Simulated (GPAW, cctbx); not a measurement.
# What do these deviations say about the bonding?

Al2RhW2, Immm (no. 71), a = 3.8441 Å, b = 5.1976 Å, c = 7.6365 Å, α = 90.00°, β = 90.00°, γ = 90.00°.

```csv
atom,mult.,x,y,z
W1,4,0,1/2,0.1943
Rh1,2,0,0,0
Al1,4,1/2,0.7327,0
```

The start was made by putting kin elements into a known structure type; the compound need not exist, or be stable, in this form.

Absolute values of the static structure factors of the conventional cell from DFT (PBE, GPAW) against free spherical atoms, in electrons:

| hkl | d (Å) | free atoms | crystal |
| --- | --- | --- | --- |
| 011 | 4.297 | 17.05 | 17.12 |
| 002 | 3.818 | 84.34 | 83.67 |
| 101 | 3.434 | 128.96 | 128.68 |
| 110 | 3.091 | 180.13 | 180.04 |
| 020 | 2.599 | 288.56 | 287.99 |
| 112 | 2.402 | 264.13 | 263.32 |
| 013 | 2.286 | 278.06 | 277.09 |
| 022 | 2.148 | 149.28 | 148.79 |
| 103 | 2.122 | 174.40 | 173.95 |
| 121 | 2.072 | 182.50 | 181.83 |

**Question.** Which way does charge move, and which reflections show it best?

Project each element's phase sum on the total phase. |F| rises if density moves to atoms that scatter in phase and falls if it moves to atoms that scatter against it; the rule is for low angles, since changes of shape take over beyond. Where all elements are in phase the terms compete, and the compactness of the donor's and the acceptor's density matters too.

| hkl | W in phase | Rh in phase | Al in phase | change (e) | (%) |
| --- | --- | --- | --- | --- | --- |
| 011 | +1.4 | -2.0 | +0.4 | +0.07 | +0.4 |
| 002 | +3.1 | -2.0 | -4.0 | -0.66 | -0.8 |
| 101 | +1.4 | +2.0 | -4.0 | -0.28 | -0.2 |
| 110 | +4.0 | -2.0 | -0.4 | -0.09 | -0.1 |
| 020 | +4.0 | +2.0 | -3.9 | -0.57 | -0.2 |
| 112 | +3.1 | +2.0 | +0.4 | -0.81 | -0.3 |
| 013 | +3.5 | +2.0 | -0.4 | -0.97 | -0.3 |
| 022 | +3.1 | -2.0 | +3.9 | -0.49 | -0.3 |

Low-angle reflections that set elements apart and change by more than 0.05 e: 011, 002, 101, 110, 020, 112, 013 and 022. The signs fit a gain of density on Rh and Al and a loss on W, apart from 011 and 022. The best witness is 002, -0.8 %, where Al enters with -4.0. The real-space density agrees: Voronoi charges W +0.17, Rh -0.03, Al -0.15 e. The shortest bond, Rh–Al, has Δρ = +0.07 e/Å³ at its midpoint.

Run times and hardware (Al2RhW2), on shared hosts:

| program | run | level | atoms | k-mesh | cutoff | hardware | wall time |
| --- | --- | --- | --- | --- | --- | --- | --- |
| GPAW | relaxation | PBE | 5 | 6×6×6 | 570 eV | 4 MPI ranks of Intel Xeon Platinum 8375C at 2.90GHz (Ice Lake) | 4.6 min |
| GPAW | SCF and density | PBE | 5 | 7×7×7 | 450 eV | 4 MPI ranks of Intel Xeon Platinum 8375C at 2.90GHz (Ice Lake) | 22 s |
| cctbx | structure factors | – | – | – | – | 1 thread of Intel Xeon Platinum 8375C at 2.90GHz (Ice Lake) | 0.24 s |

Each time is that of one step. Some steps read the files of earlier runs, which need not all be listed here.

[Outputs are excerpts: Python notices, other lines and further rows are left out; steps that failed or that the build refused (PBEsol, TPSS) are not shown.]

[Logs are printed without paths, hosts, clocks, repeated set-up lines and the standing remarks that a program may print on its own settings, such as how far it seeks lower states.]
